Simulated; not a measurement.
# The 1T-ZrS2 bilayer (AA) between two gates, part 3 of 3

Wanted: Fermi level and gate voltage of the 1T-ZrS2 bilayer (AA) as it is charged.

Plane-wave DFT, PBE-D3(BJ), built-in PAW.

So far. Step 7 (Gated layer, added electrons 10×10¹³ per cm²): Against the uncharged case this takes +4.25 V.

## 8. Gated layer, added electrons -1×10¹³ per cm²

Contents of input.yaml:

```yaml
crystal:
  lattice:
    - [3.6408520221, 0.0, 0.0]
    - [-1.8204260111, 3.1530703426, 0.0]
    - [0.0, 0.0, 47.968657843]
  atoms:
    - { symbol: S, position: [0.6666666667, 0.3333333333, 0.4096424808] }
    - { symbol: Zr, position: [0.0, 0.0, 0.4401171303] }
    - { symbol: S, position: [0.3333333333, 0.6666666667, 0.4705352223] }
    - { symbol: S, position: [0.6666666667, 0.3333333333, 0.5294647777] }
    - { symbol: Zr, position: [0.0, 0.0, 0.5598828697] }
    - { symbol: S, position: [0.3333333333, 0.6666666667, 0.5903575192] }
  periodic: [true, true, false]
  symmetry: { detect: true }
total_charge: 0.01148
kpoints:
  mp_grid: { grid: [48, 48, 1] }
  band_path:
    path: [[0, 0, 0], [0.5, 0, 0], [0.33333333, 0.33333333, 0], [0, 0, 0]]
    npoints: 16
hamiltonian:
  xc: pbe
  dispersion: d3bj
scf:
  occupations: { method: fermi_dirac, width: 0.02585 }
  convergence: { dr2_threshold: 1.0e-10 }
output:
  forces: true
  eigenvalues: true
  write_potential: true
  write_density: true
  volumetric_format: npy
external_charges:
  - { charge: 0, barrier: 10, axis: 3, height: 31.819, sigma: 0.25 }
  - { charge: -0.00574, axis: 3, height: 33.319, sigma: 0.5 }
  - { charge: 0, barrier: 10, axis: 3, height: 16.15, sigma: 0.25 }
  - { charge: -0.00574, axis: 3, height: 14.65, sigma: 0.5 }
```

The run is started by

```sh
$ dft run input.yaml --threads 4 --pin off --max-ram 16384MiB --backend cpu --events-out ev --progress --plain --runs-dir out
```

Numbers of over 12 decimals in the logs are rounded to 6 here.

Output:

```text
[...]
Crystal: 6 atoms, lattice volume = 550.674 Å³
Basis set: ecut = 420 eV, 10625 PW (Γ), exchange–correlation on 50×50×648 points (8 copies of the dense FFT grid, shifted against one another)
Bands: 30, of which v1, the nominal top of the filled ones, is band 24 counted from 1 (23 counted from 0)
Symmetry: 6 space group operations
k-points: 217 of 2304 (time reversal used)
[...]
--- Band table (eV; the first three rows and the last of 217) ---
  k-point 0: bands = [... 20 lower, -6.8306, -6.8306, -6.7340, -6.7340, -5.0893, -5.0893, -5.0646, -5.0646, ... 2 higher]
  k-point 1: bands = [... 20 lower, -6.8620, -6.8464, -6.7681, -6.7483, -5.0816, -5.0718, -5.0555, -5.0460, ... 2 higher]
  k-point 2: bands = [... 20 lower, -6.9398, -6.8913, -6.8638, -6.7896, -5.0626, -5.0331, -5.0210, -4.9932, ... 2 higher]
  k-point 216: bands = [... 20 lower, -8.5471, -8.5285, -8.5285, -8.1941, -4.3381, -4.2743, -3.6972, -3.6972, ... 2 higher]
[key lines of the parts left out:]
SCF converged after 14 iterations
Free energy (F): -11986.950977 eV
Fermi energy:    -6.758394 eV
```

Elapsed: 3.1 min, on 4 threads of Arm Neoverse V1, shared host; peak memory 2.7 GiB.

Against the uncharged case this takes -0.88 V.

## 9. Gated layer, added electrons -3×10¹³ per cm²

input.yaml: that of step 8 with these lines changed.

```diff
@@ -14,3 +14,3 @@
   symmetry: { detect: true }
-total_charge: 0.01148
+total_charge: 0.03444
 kpoints:
@@ -34,4 +34,4 @@
   - { charge: 0, barrier: 10, axis: 3, height: 31.819, sigma: 0.25 }
-  - { charge: -0.00574, axis: 3, height: 33.319, sigma: 0.5 }
+  - { charge: -0.01722, axis: 3, height: 33.319, sigma: 0.5 }
   - { charge: 0, barrier: 10, axis: 3, height: 16.15, sigma: 0.25 }
-  - { charge: -0.00574, axis: 3, height: 14.65, sigma: 0.5 }
+  - { charge: -0.01722, axis: 3, height: 14.65, sigma: 0.5 }
```

Output:

```text
[...]
Crystal: 6 atoms, lattice volume = 550.674 Å³
Basis set: ecut = 420 eV, 10625 PW (Γ), exchange–correlation on 50×50×648 points (8 copies of the dense FFT grid, shifted against one another)
Bands: 30, of which v1, the nominal top of the filled ones, is band 24 counted from 1 (23 counted from 0)
Symmetry: 6 space group operations
k-points: 217 of 2304 (time reversal used)
[...]
--- Band table (eV; the first three rows and the last of 217) ---
  k-point 0: bands = [... 20 lower, -7.5711, -7.5711, -7.4745, -7.4745, -5.8281, -5.8281, -5.8034, -5.8034, ... 2 higher]
  k-point 1: bands = [... 20 lower, -7.6021, -7.5869, -7.5085, -7.4888, -5.8205, -5.8106, -5.7942, -5.7848, ... 2 higher]
  k-point 2: bands = [... 20 lower, -7.6772, -7.6317, -7.6040, -7.5300, -5.8015, -5.7718, -5.7598, -5.7320, ... 2 higher]
  k-point 216: bands = [... 20 lower, -9.2820, -9.2613, -9.2613, -8.9328, -5.0764, -5.0124, -4.4341, -4.4341, ... 2 higher]
[key lines of the parts left out:]
SCF converged after 13 iterations
Free energy (F): -11986.787769 eV
Fermi energy:    -7.552339 eV
```

Wall time 3 min (4 threads); peak memory 2.7 GiB; 12 min of CPU time.

Against the uncharged case this takes -1.68 V.

## 10. Gated layer, added electrons -6×10¹³ per cm²

input.yaml, the sections that differ from step 9:

```yaml
total_charge: 0.06888
output:
  forces: true
  eigenvalues: true
  dos: { projected: true, e_range: [-3, 3], de: 0.01 }
  write_potential: true
  write_density: true
  volumetric_format: npy
  elf: true
external_charges:
  - { charge: 0, barrier: 10, axis: 3, height: 31.819, sigma: 0.25 }
  - { charge: -0.03444, axis: 3, height: 33.319, sigma: 0.5 }
  - { charge: 0, barrier: 10, axis: 3, height: 16.15, sigma: 0.25 }
  - { charge: -0.03444, axis: 3, height: 14.65, sigma: 0.5 }
# crystal, kpoints, hamiltonian, scf: as in step 9
```

Output:

```text
[...]
Crystal: 6 atoms, lattice volume = 550.674 Å³
Basis set: ecut = 420 eV, 10625 PW (Γ), exchange–correlation on 50×50×648 points (8 copies of the dense FFT grid, shifted against one another)
Bands: 30, of which v1, the nominal top of the filled ones, is band 24 counted from 1 (23 counted from 0)
Symmetry: 6 space group operations
k-points: 217 of 2304 (time reversal used)
[...]
--- Band table (eV; the first three rows and the last of 217) ---
  k-point 0: bands = [... 20 lower, -8.6813, -8.6813, -8.5847, -8.5847, -6.9363, -6.9363, -6.9115, -6.9115, ... 2 higher]
  k-point 1: bands = [... 20 lower, -8.7118, -8.6971, -8.6187, -8.5990, -6.9286, -6.9188, -6.9023, -6.8930, ... 2 higher]
  k-point 2: bands = [... 20 lower, -8.7829, -8.7419, -8.7137, -8.6402, -6.9096, -6.8798, -6.8681, -6.8401, ... 2 higher]
  k-point 216: bands = [... 20 lower, -10.3839, -10.3590, -10.3590, -10.0400, -6.1840, -6.1197, -5.5399, -5.5399, ... 2 higher]
[key lines of the parts left out:]
SCF converged after 12 iterations
Free energy (F): -11986.511901 eV
Fermi energy:    -8.692550 eV
```

The job ended after 3 min (4 threads; peak memory 2.7 GiB; 12 min of CPU time).

The density of states has structure finer than the step of the table below, so its rows give means over 0.2 eV, whole bins alone (the curve runs from -3 to 1.99 eV). Peaks (eV: height): -2.76: 17.8, -2.38: 17.4, -2.34: 19.8, -2.25: 12.0, -2.14: 10.2, -2.02: 9.71, -1.96: 13.4.

Density of states against energy, zero at the Fermi level; means over each step:

```tsv
energy (eV)	density of states (states/eV a cell)
-2.8	6.75
-2.6	4.52
-2.4	12.1
-2.2	9.37
-2.0	9.21
-1.8	6.77
-1.6	3.17
-1.4	4.23
-1.2	6.42
-1.0	6.61
-0.8	6.56
-0.6	4.77
-0.4	2.95
-0.2	2.18
0.0	1.98
0.2	0.00678
0.4	0
0.6	0
0.8	0
1.0	0
1.2	1.28
1.4	2.58
1.6	3.04
1.8	4.90
```

Against the uncharged case this takes -2.82 V.

## 11. Gated layer, added electrons -10×10¹³ per cm²

input.yaml: that of step 10 with these lines changed.

```diff
@@ -14,3 +14,3 @@
   symmetry: { detect: true }
-total_charge: 0.06888
+total_charge: 0.114798
 kpoints:
@@ -36,4 +36,4 @@
   - { charge: 0, barrier: 10, axis: 3, height: 31.819, sigma: 0.25 }
-  - { charge: -0.03444, axis: 3, height: 33.319, sigma: 0.5 }
+  - { charge: -0.057399, axis: 3, height: 33.319, sigma: 0.5 }
   - { charge: 0, barrier: 10, axis: 3, height: 16.15, sigma: 0.25 }
-  - { charge: -0.03444, axis: 3, height: 14.65, sigma: 0.5 }
+  - { charge: -0.057399, axis: 3, height: 14.65, sigma: 0.5 }
```

Output:

```text
[...]
Crystal: 6 atoms, lattice volume = 550.674 Å³
Basis set: ecut = 420 eV, 10625 PW (Γ), exchange–correlation on 50×50×648 points (8 copies of the dense FFT grid, shifted against one another)
Bands: 30, of which v1, the nominal top of the filled ones, is band 24 counted from 1 (23 counted from 0)
Symmetry: 6 space group operations
k-points: 217 of 2304 (time reversal used)
[...]
k-point 0: bands = [... 20 lower, -10.1653, -10.1653, -10.0687, -10.0687, -8.4177, -8.4177, -8.3929, -8.3929, ... 2 higher]
  k-point 1: bands = [... 20 lower, -10.1949, -10.1810, -10.1025, -10.0830, -8.4101, -8.4003, -8.3837, -8.3744, ... 2 higher]
  k-point 2: bands = [... 20 lower, -10.2606, -10.2257, -10.1969, -10.1240, -8.3911, -8.3611, -8.3496, -8.3216, ... 2 higher]
  k-point 216: bands = [... 20 lower, -11.8565, -11.8236, -11.8236, -11.5195, -7.6651, -7.6003, -7.0189, -7.0189, ... 2 higher]
[key lines of the parts left out:]
SCF converged after 14 iterations
Free energy (F): -11986.087686 eV
Fermi energy:    -10.191725 eV
```

The job ended after 3.2 min (4 threads; peak memory 2.7 GiB; 13 min of CPU time).

The density of states has structure finer than the step of the table below, so its rows give means over 0.1 eV, whole bins alone (the curve runs from -3 to 1.99 eV). Peaks (eV: height): -2.74: 11.5, -2.37: 16.5, -2.32: 14.5, -2.23: 12.6, -2.11: 11.7, -1.95: 12.3, -0.02: 9.79.

Density of states against energy, zero at the Fermi level; means over each step:

```tsv
energy (eV)	density of states (states/eV a cell)
-2.9	3.94
-2.8	6.43
-2.7	5.11
-2.6	4.18
-2.5	5.80
-2.4	12.7
-2.3	10.8
-2.2	9.38
-2.1	8.41
-2.0	8.17
-1.9	10.9
-1.8	5.86
-1.7	5.65
-1.6	3.01
-1.5	2.77
-1.4	3.16
-1.3	6.17
-1.2	6.96
-1.1	5.94
-1.0	6.85
-0.9	6.47
-0.8	7.65
-0.7	5.12
-0.6	4.34
-0.5	5.33
-0.4	3.01
-0.3	2.11
-0.2	2.14
-0.1	2.44
0.0	2.99
0.1	0.223
0.2	0
0.3	0
0.4	0
0.5	0
0.6	0
0.7	0
0.8	0
0.9	0
1.0	0
1.1	0
1.2	1.01
1.3	2.26
1.4	2.54
1.5	2.75
1.6	2.98
1.7	3.28
1.8	4.79
1.9	5.39
```

Against the uncharged case this takes -4.32 V.

## 12. The series together

This step: plane-wave DFT, PBE-D3(BJ), built-in PAW; charging by gates.

The potential behind each gate is read from every run and counted from the uncharged case.

Voltage on the gate against the layer's Fermi level, from the uncharged case, mean of the two gates. The gate voltage by added electrons:

```tsv
added electrons (10¹³ per cm²)	gate voltage (V)
-10.00	-4.32
-6.00	-2.82
-3.00	-1.68
-1.00	-0.884
0.00	0
1.00	0.869
3.00	1.64
6.00	2.77
10.00	4.25
```

Charge step over voltage step between neighbouring densities. The total capacitance by added electrons:

```tsv
added electrons (10¹³ per cm²)	total capacitance (µF/cm²)
-8.00	4.27
-4.50	4.22
-2.00	4.04
-0.50	1.81
0.50	1.84
2.00	4.16
4.50	4.26
8.00	4.33
```

By hand: 10¹³ electrons per cm² are 0.001 e/Å², which by Gauss's law end a field of 0.181 V/Å. At 10×10¹³ holes per cm², shared by two gates, the field towards a gate is 0.905 V/Å, which over the 5 Å from the outer atoms would drop 4.52 V; the run needs 4.32 V.

## 13. Varying the input: basis.ecutrho_ratio = 9

This step: plane-wave DFT, PBE-D3(BJ), built-in PAW.

A run with a changed input: it repeats the earlier run at 1 × 10¹³ added electrons per cm² with basis.ecutrho_ratio to 9.

input.yaml, the sections that differ from step 11:

```yaml
total_charge: -0.01148
output:
  forces: true
  eigenvalues: true
  write_potential: true
  write_density: true
  volumetric_format: npy
external_charges:
  - { charge: 0, barrier: 10, axis: 3, height: 31.819, sigma: 0.25 }
  - { charge: 0.00574, axis: 3, height: 33.319, sigma: 0.5 }
  - { charge: 0, barrier: 10, axis: 3, height: 16.15, sigma: 0.25 }
  - { charge: 0.00574, axis: 3, height: 14.65, sigma: 0.5 }
basis:
  ecutrho_ratio: 9
# crystal, kpoints, hamiltonian, scf: as in step 11
```

Output:

```text
[...]
Crystal: 6 atoms, lattice volume = 550.674 Å³
Basis set: ecut = 420 eV, 10625 PW (Γ), exchange–correlation on 80×80×972 points (8 copies of the dense FFT grid, shifted against one another)
Bands: 31, of which v1, the nominal top of the filled ones, is band 24 counted from 1 (23 counted from 0)
Symmetry: 6 space group operations
k-points: 217 of 2304 (time reversal used)
[...]
SCF iter   1: F=—  HF=-11988.698256 eV  |F-HF|=—  |Δ(HF+E_count)|=         —  Δρ=2.51e-2  dr2=5.49e0  ethr=3.10e-3  ⟨swp⟩=15.6  Hψ=56957  notcnv=0
[...]
SCF iter  14: F=-11987.085941 eV  HF=-11987.085941 eV  |F-HF|=9.42e-10  |Δ(HF+E_count)|=  9.04e-10  Δρ=7.42e-8  dr2=2.82e-11  ethr=1.00e-12  ⟨swp⟩=24.9  Hψ=63143  notcnv=0
SCF 1 converged in 14 iterations: F = -11987.085941 eV  dr2 = 2.82e-11
[...]
SCF converged after 14 iterations
Free energy (F): -11987.085941 eV
[...]
Internal energy: -11987.085045 eV  (E = F + TS)
E sigma→0 (E₀):  -11987.085493 eV
Entropy (-TS):   -0.000896 eV (-0.149 meV/atom)
Fermi energy:    -5.004515 eV
[...]
--- Forces (eV/Å), atoms and charges each counted from 1 ---
  atom   1  S      0.00000000    -0.00000000    -0.01274139
  atom   2  Zr    -0.00000000    -0.00000000     0.02217535
  atom   3  S     -0.00000000    -0.00000000    -0.00287507
  atom   4  S      0.00000000     0.00000000     0.00287391
  atom   5  Zr     0.00000000     0.00000000    -0.02217485
  atom   6  S     -0.00000000     0.00000000     0.01274540
  external charge   1     0.00000000     0.00000000     0.00405811
  external charge   2     0.00000000     0.00000000    -0.00025958
  external charge   3     0.00000000     0.00000000    -0.00406240
  external charge   4     0.00000000     0.00000000     0.00025958
  max |Σ_I F_I| component, the external charges' with the atoms': 9.34e-7 eV/Å
--- Band table (eV; the first three rows and the last of 217) ---
  k-point 0: bands = [... 20 lower, -6.0941, -6.0941, -5.9974, -5.9974, -4.3502, -4.3502, -4.3256, -4.3256, ... 3 higher]
  k-point 1: bands = [... 20 lower, -6.1258, -6.1099, -6.0315, -6.0118, -4.3426, -4.3328, -4.3165, -4.3070, ... 3 higher]
  k-point 2: bands = [... 20 lower, -6.2058, -6.1547, -6.1274, -6.0530, -4.3237, -4.2942, -4.2820, -4.2542, ... 3 higher]
  k-point 216: bands = [... 20 lower, -7.8153, -7.7971, -7.7971, -7.4587, -3.5995, -3.5358, -2.9609, -2.9609, ... 3 higher]
```

The job ended after 3.2 min (4 threads; peak memory 3.2 GiB; 13 min of CPU time).

Numbers from this step:

```yaml
energy_at_zero_smearing: -11987.0855 eV
potential_beyond_the_upper_barrier_and_gate_less_the_barrier_from_the_fermi_level: 5.005 eV
```

The electronic bands at the labelled points (eV, zero at the Fermi level):

```tsv
point	band 21	band 22	band 23	band 24	band 25	band 26	band 27	band 28
Γ	-1.09	-1.09	-0.99	-0.99	0.65	0.65	0.68	0.68
halfway	-1.96	-1.82	-1.70	-1.34	0.43	0.48	1.83	1.87
M	-2.53	-2.05	-1.91	-1.87	0.02	0.12	2.44	2.45
halfway	-2.98	-2.72	-2.39	-2.13	0.72	0.87	2.34	2.35
K	-2.81	-2.79	-2.79	-2.45	1.41	1.47	2.04	2.04
halfway	-2.59	-2.56	-1.61	-1.51	1.00	1.11	1.28	1.45
Γ	-1.09	-1.09	-0.99	-0.99	0.65	0.65	0.68	0.68
```

```tsv
quantity	this run	earlier run	difference
potential beyond the upper barrier and gate, less the barrier, from the Fermi level (eV)	5.005	5.005	0
```

Nothing in the table moves by 0.01 in its unit.

## 14. The same run with other settings

An input spoilt on purpose, to show how the run answers: it repeats the earlier run at 1 × 10¹³ added electrons per cm² with scf.occupations from method: fermi_dirac, width: 0.02585 removed, and scf.max_iter set to 75.

input.yaml: that of step 13 with these lines changed.

```diff
@@ -24,4 +24,4 @@
 scf:
-  occupations: { method: fermi_dirac, width: 0.02585 }
   convergence: { dr2_threshold: 1.0e-10 }
+  max_iter: 75
 output:
@@ -37,3 +37 @@
   - { charge: 0.00574, axis: 3, height: 14.65, sigma: 0.5 }
-basis:
-  ecutrho_ratio: 9
```

Output:

```text
Error: YAML parse error: `scf.occupations.method` is required: fixed only where the cell keeps a band gap throughout the run, explicit beside scf.occupations.values (under evaluate: without them), else a smearing such as fermi_dirac (scf.occupations.width is optional; its entry in the input reference gives the default)
```

Elapsed: 0.02 s, on 4 threads; peak memory 0.023 GiB.

The input was rejected at the start.

The program's message: “Error: YAML parse error: `scf.occupations.method` is required: fixed only where the cell keeps a band gap throughout the run, explicit beside scf.occupations.values (under evaluate: without them), els …”

The fault put into the input: no occupation method.

## 15. What came out

* gap with uncharged gates: 1.01 eV
* gate voltage at 10×10¹³ holes per cm²: -4.32 V
* gate voltage at 10×10¹³ electrons per cm²: +4.25 V
* total capacitance near 8×10¹³ holes per cm²: 4.27 µF/cm²

In words: Putting 10×10¹³ holes per cm² on the layer takes -4.32 V on the gates; how far the Fermi level moves against the bands is taken for single layers without spin and with an even electron count alone. Between the first holes and the first electrons the voltage runs over 1.75 V: the drop across the plates for that charge, plus the way of the Fermi level through the region of the 1.01 eV gap. The zero of the voltage lies where the smearing puts the uncharged Fermi level. Plates 5 Å apart on both sides would give 3.54 µF/cm² in vacuum; the computed total runs from 1.8 to 4.33 µF/cm². A value over that of the plates means that the screening charge has its centre outside the outer atoms; a low density of states works the other way. Few carriers sample few k-points, so the slopes at the lowest densities depend on the mesh and on the temperature. The gates are charged sheets behind model barriers, not atoms. Spin-orbit coupling is left out.

[Logs are printed without paths, hosts, clocks, repeated set-up lines and the standing remarks that a program may print on its own settings, such as how far it seeks lower states.]

[Hosts, paths, dates, database ids (printed as entryN), source tags and the programs' standing remarks are cut or masked in the printed files.]

[Maps of the electrostatic potential energy from the program leave out the sawtooth potential of an applied field or a dipole correction, so their vacuum need not be flat; planar profiles and work functions include it.]
